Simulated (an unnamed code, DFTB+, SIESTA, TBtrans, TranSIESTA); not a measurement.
# 1,5-pentanedithiolate between two Au chains: electron transport

Which level of theory is enough for the transmission of 1,5-pentanedithiolate between two Au chains? The current runs along the third cell vector; the first and last atoms are layers of the leads.

Program: SIESTA 5.4.2, TranSIESTA 5.4.2, TBtrans 5.4.2, the unnamed code and DFTB+ 25.1. Level of theory: PBE, numerical atomic orbitals (DZP), PseudoDojo norm-conserving files converted to PSML; other levels are named step by step, in the first sound run; inputs show where later runs differ. Results are calculated unless marked as measured.

**1. Starting point**

The cell holds 27 atoms: 10 Au, 2 S, 10 H and 5 C. Its edges and angles: a = 11.753 Å, b = 11.990 Å, c = 33.565 Å, α = 90.0°, β = 90.0°, γ = 90.0°. Regions: left electrode layer, 3 atoms (3 Au); scattering region, 21 atoms (4 Au, 2 S, 10 H and 5 C); right electrode layer, 3 atoms (3 Au). Vacuum lies along a and b. The structure's axis is c.

As a file:

```cif
data_structure
_symmetry_space_group_name_H-M 'P 1'
_symmetry_Int_Tables_number 1
_cell_length_a 11.7525
_cell_length_b 11.9897
_cell_length_c 33.5649
_cell_angle_alpha 90.000
_cell_angle_beta 90.000
_cell_angle_gamma 90.000
_cell_volume 4729.58
loop_
_atom_site_label
_atom_site_type_symbol
_atom_site_fract_x
_atom_site_fract_y
_atom_site_fract_z
_atom_site_occupancy
Au1 Au 0.50000 0.50000 0.03873 1
Au2 Au 0.50000 0.50000 0.11619 1
Au3 Au 0.50000 0.50000 0.19365 1
Au4 Au 0.50000 0.50000 0.27112 1
Au5 Au 0.50000 0.50000 0.34858 1
S6 S 0.58078 0.34443 0.38042 1
H7 H 0.72317 0.41884 0.42417 1
H8 H 0.72315 0.27107 0.42431 1
C9 C 0.66848 0.34497 0.42494 1
C10 C 0.59452 0.34514 0.46232 1
H11 H 0.53935 0.41897 0.46256 1
H12 H 0.53911 0.27147 0.46256 1
H13 H 0.72346 0.41863 0.50000 1
C14 C 0.66798 0.34506 0.50000 1
H15 H 0.72330 0.27138 0.50000 1
H16 H 0.53911 0.27147 0.53744 1
H17 H 0.53935 0.41897 0.53744 1
C18 C 0.59452 0.34514 0.53768 1
C19 C 0.66848 0.34497 0.57506 1
H20 H 0.72315 0.27107 0.57569 1
H21 H 0.72317 0.41884 0.57583 1
S22 S 0.58078 0.34443 0.61958 1
Au23 Au 0.50000 0.50000 0.65142 1
Au24 Au 0.50000 0.50000 0.72888 1
Au25 Au 0.50000 0.50000 0.80635 1
Au26 Au 0.50000 0.50000 0.88381 1
Au27 Au 0.50000 0.50000 0.96127 1
```

**2. Bulk run of the lead**

The half-infinite leads enter through self-energies, which come from the Hamiltonian of one bulk principal layer. This run also gives the lead's Fermi level, to which the junction is matched.

Contents of ELEC.fdf:

```
SystemLabel ELEC
NumberOfAtoms 3
NumberOfSpecies 4
%block ChemicalSpeciesLabel
  1 79 Au
  2 16 S
  3 1 H
  4 6 C
%endblock ChemicalSpeciesLabel
LatticeConstant 1.0 Ang
%block LatticeVectors
  11.752505 0.000000 0.000000
  0.000000 11.989655 0.000000
  0.000000 0.000000 7.800000
%endblock LatticeVectors
AtomicCoordinatesFormat Ang
%block AtomicCoordinatesAndAtomicSpecies
  5.876252 5.994828 1.300000 1
  5.876252 5.994828 3.900000 1
  5.876252 5.994828 6.500000 1
%endblock AtomicCoordinatesAndAtomicSpecies
XC.Functional GGA
XC.Authors PBE
PAO.BasisSize DZP
PAO.EnergyShift 0.01 Ry
PAO.SplitNorm 0.15
Mesh.Cutoff 300 Ry
ElectronicTemperature 300 K
Spin non-polarized
MaxSCFIterations 200
SCF.MustConverge true
SCF.DM.Tolerance 0.0001
SCF.H.Tolerance 0.001 eV
SCF.Mixer.Method Pulay
SCF.Mixer.Weight 0.1
SCF.Mixer.History 10
WriteMullikenPop 1
%block kgrid.MonkhorstPack
  1 0 0 0.0
  0 1 0 0.0
  0 0 40 0.0
%endblock kgrid.MonkhorstPack
Diag.ParallelOverK true
TS.HS.Save true
```

Launch:

```
OMP_NUM_THREADS=1 siesta ELEC.fdf > dzp.lead.out
```

Output:

```text
[set-up: chosen lines alone; mixer, timer, moment and ruler lines and repeats of a warning are left out throughout]
                           *  WELCOME TO SIESTA  *
reinit: Reading from file ELEC.fdf
reinit: System Label: ELEC
Semicore shell(s) with  8 electrons included in the valence for Au
%block PAO.Basis                 # Define Basis set
# WARNING: This information might be incomplete!
Au                    5                    # Species label, number of l-shells
 n=5   0   1                         # n, l, Nzeta
   2.437
   1.000
 n=6   0   2                         # n, l, Nzeta
   6.130      4.444
   1.000      1.000
 n=5   1   1                         # n, l, Nzeta
   2.867
   1.000
 n=6   1   1                         # n, l, Nzeta
   6.130
   1.000
 n=5   2   2                         # n, l, Nzeta
   4.668      3.122
   1.000      1.000
S                     2                    # Species label, number of l-shells
 n=3   0   2                         # n, l, Nzeta
   4.449      3.085
   1.000      1.000
 n=3   1   2 P   1                   # n, l, Nzeta, Polarization, NzetaPol
   5.501      3.851
   1.000      1.000
H                     1                    # Species label, number of l-shells
 n=1   0   2 P   1                   # n, l, Nzeta, Polarization, NzetaPol
   5.233      3.529
   1.000      1.000
C                     2                    # Species label, number of l-shells
 n=2   0   2                         # n, l, Nzeta
   4.484      3.048
   1.000      1.000
 n=2   1   2 P   1                   # n, l, Nzeta, Polarization, NzetaPol
   5.436      3.692
   1.000      1.000
%endblock PAO.Basis
siesta: System type = chain
initatomlists: Number of atoms, orbitals, and projectors:      3    57    75
redata: Spin configuration                          = none
redata: Mesh Cutoff                                 =   300.0000 Ry
redata: Max. number of SCF Iter                     =      200
Total number of electrons:    57.000000
siesta: k-grid: Number of k-points = 21
Attempting to read DM from file... Failed...
InitMesh: MESH = 128 x 128 x 90 = 1474560
InitMesh: Mesh cutoff (required, used) =   300.000   314.999 Ry
[...]
iscf     Eharris(eV)        E_KS(eV)     FreeEng(eV)     dDmax    Ef(eV) dHmax(eV)
   scf:    1   -12036.651995   -12069.793105   -12069.800612  2.848483 -1.172455 18.885775
   scf:    2   -12085.590979   -12078.173838   -12078.185272  0.502003 -2.394441 13.377563
   scf:    3   -12088.145350   -12086.633230   -12086.641834  1.531384 -5.427627  0.915534
   scf:    4   -12086.679703   -12086.686731   -12086.702599  0.134739 -5.194132  0.361602
   scf:    5   -12086.693130   -12086.691162   -12086.706539  0.034696 -5.311116  0.046216
   scf:    6   -12086.691114   -12086.691138   -12086.706539  0.000450 -5.314239  0.051928
   scf:    7   -12086.690720   -12086.691014   -12086.706706  0.008824 -5.303362  0.012899
   scf:    8   -12086.691100   -12086.691059   -12086.706715  0.001324 -5.306002  0.002878
mix: Pulay -- inversion failed, > SVD [rank/size] 4 / 7
   scf:    9   -12086.691065   -12086.691062   -12086.706715  0.000092 -5.306164  0.002108
   scf:   10   -12086.691064   -12086.691063   -12086.706715  0.000035 -5.306225  0.001844
   scf:   11   -12086.691065   -12086.691064   -12086.706715  0.000033 -5.306281  0.001599
   scf:   12   -12086.691071   -12086.691068   -12086.706715  0.000102 -5.306421  0.000839
   scf:   13   -12086.691074   -12086.691071   -12086.706715  0.000109 -5.306643  0.000009
   scf:   14   -12086.691071   -12086.691071   -12086.706715  0.000000 -5.306642  0.000007
SCF Convergence by DM+H criterion
max |DM_out - DM_in|         :     0.0000002100
max |H_out - H_in|      (eV) :     0.0000068864
SCF cycle converged after 14 iterations
[...]
siesta: E_KS(eV) =           -12086.6911
[...]
Max    0.000001    constrained
[...]
siesta: Final energy (eV):
siesta:  Band Struct. =   -1940.426042
siesta:       Kinetic =    3495.395513
siesta:       Hartree =   10156.370728
siesta:         Edftu =       0.000000
siesta:       Eso     =       0.000000
siesta:    Ext. field =       0.000000
siesta:         Exch. =   -2005.525181
siesta:         Corr. =    -120.420146
siesta:     Bulk bias =       0.000000
siesta:   Exch.-corr. =   -2125.945327
siesta:  Ion-electron =  -24223.801251
siesta:       Ion-ion =     611.289266
siesta:       Ekinion =       0.000000
siesta: D3 dispersion =       0.000000
siesta:         Total =  -12086.691071
siesta:         Fermi =      -5.306642
[...]
WARNING: BASIS_ENTHALPY and BASIS_HARRIS_ENTHALPY files are deprecated. They will be removed in future releases.
[...]
Mulliken Atomic Populations:
Atom #   charge [q] valence [e]  Species
     1    -0.000000   19.000000  Au
     2     0.000000   19.000000  Au
     3     0.000000   19.000000  Au
--------------------
 Total     0.000000
[...]
InitMesh               1       0.092       0.092     0.22
[...]
Job completed
Job completed
```

Elapsed: 42 s, on 1 MPI rank of Intel Xeon Platinum 8259CL at 2.50GHz (Skylake/Cascade Lake), shared host; peak memory 0.36 GiB.

This step gave:

```yaml
free_energy: -12086.7067 eV
fermi_energy: -5.307 eV
orbitals: 57
largest_coupling_past_the_next_principal_layer: 0 eV
```

SIESTA lists orbital radii in bohr. The longest on the lead's atoms, 6.13 bohr, is 3.24 Å, so two such orbitals overlap up to 6.49 Å; the nearest atoms of layers two apart are 10.40 Å apart. The projectors of the pseudopotentials let the Hamiltonian reach a little farther than the overlap.

A principal layer may touch only the next one. The stored Hamiltonian has no element past the next layer.

(Part 1 of 5 ends here.)

[Logs are printed without paths, hosts, clocks, repeated set-up lines and the standing remarks that a program may print on its own settings, such as how far it seeks lower states.]

[Hosts, paths, dates, database ids (printed as entryN), source tags and the programs' standing remarks are cut or masked in the printed files.]

[The hand estimate by Mott's formula is printed only where it lies within 25 % of the full integral.]
